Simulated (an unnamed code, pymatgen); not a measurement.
**Powder pattern of EuSn2Pb2**

Space group I4/mmm (no. 139), a = 4.6709 Å, c = 14.5224 Å.

| site | atom | x | y | z |
| --- | --- | --- | --- | --- |
| 4d | Pb | 1/2 | 0 | 1/4 |
| 2a | Eu | 0 | 0 | 0 |
| 4e | Sn | 1/2 | 1/2 | 0.0967 |

A made-up structure: cell and coordinates come from a PBEsol relaxation of a made-up starting structure.

Q: Which lines appear with Cu Kα (mean) X-rays, λ = 1.54184 Å between 10° and 80°, and how strong are they (the 25 strongest lines; isotropic B of 0.4 Å² (Pb), 0.33 Å² (Eu) and 0.35 Å² (Sn))?

```tsv
2θ (°)	d (Å)	I	hkl
12.189	7.2612	13.2	002
24.519	3.6306	13.9	004
26.518	3.3613	14.6	103
29.716	3.0064	100.0	112
36.426	2.4665	21.2	105
36.787	2.4431	25.9	114
37.146	2.4204	7.2	006
38.549	2.3355	38.2	200
46.219	1.9642	10.5	204
46.517	1.9523	8.8	116
47.400	1.9180	5.8	213
47.983	1.8960	4.2	107
50.261	1.8153	4.9	008
54.077	1.6959	12.9	215
54.607	1.6807	9.2	206
55.656	1.6514	12.7	220
61.707	1.5032	4.4	224
63.164	1.4720	3.5	217
64.364	1.4474	21.2	312
65.079	1.4333	8.8	208
68.591	1.3682	8.0	314
68.822	1.3642	4.5	226
70.887	1.3294	11.9	1 1 10
75.386	1.2608	4.2	316
78.261	1.2216	5.2	228
```

The strongest lines are 112 at 29.72°, 200 at 38.55° and 114 at 36.79°. These are simulated lines (pymatgen; kinematic powder X-ray diffraction, neutral independent atoms without anomalous dispersion, Lorentz-polarisation factor of an unpolarised beam without monochromator). The library's third form-factor coefficient of Sn was corrected from 2.118 to 2.78.

Intensity goes as |F|² × multiplicity × Lorentz-polarisation factor, with F = Σ f exp(−B s²) × Σ exp 2πi(hx + ky + lz) over the elements, s = sin θ/λ (f in electrons):

| hkl | s (Å⁻¹) | Pb: f·T × phase sum | Eu: f·T × phase sum | Sn: f·T × phase sum | abs F | m | LP | I |
| --- | --- | --- | --- | --- | --- | --- | --- | --- |
| 112 | 0.166 | 71.53 × (4.00) | 53.69 × (2.00) | 41.93 × (1.39) | 451.9 | 8 | 27.6 | 100.0 |
| 006 | 0.207 | 67.86 × (-4.00) | 50.64 × (2.00) | 39.35 × (-3.50) | 308.1 | 2 | 17.0 | 7.2 |
| 103 | 0.149 | 73.11 × (0.00) | 54.96 × (2.00) | 43.06 × (1.00) | 152.8 | 8 | 35.2 | 14.6 |

For 112, |F| is 81 % of what all atoms in phase would give; for 103 it is 27 %.

What the underlying runs cost (EuSn2Pb2), all on 4 threads of Intel Xeon Platinum 8488C (Sapphire Rapids), shared host:

| program | run | level | atoms | k-mesh | cutoff | wall time |
| --- | --- | --- | --- | --- | --- | --- |
| pymatgen | X-ray powder pattern | – | – | – | – | 1.2 s |
| unnamed code | cell relaxation | PBEsol, spin-polarised | 5 | 8×8×8 | 420 eV | 2.1 min |

[Logs are printed without paths, hosts, clocks, repeated set-up lines and the standing remarks that a program may print on its own settings, such as how far it seeks lower states.]

[A formula made up here can match a known compound.]
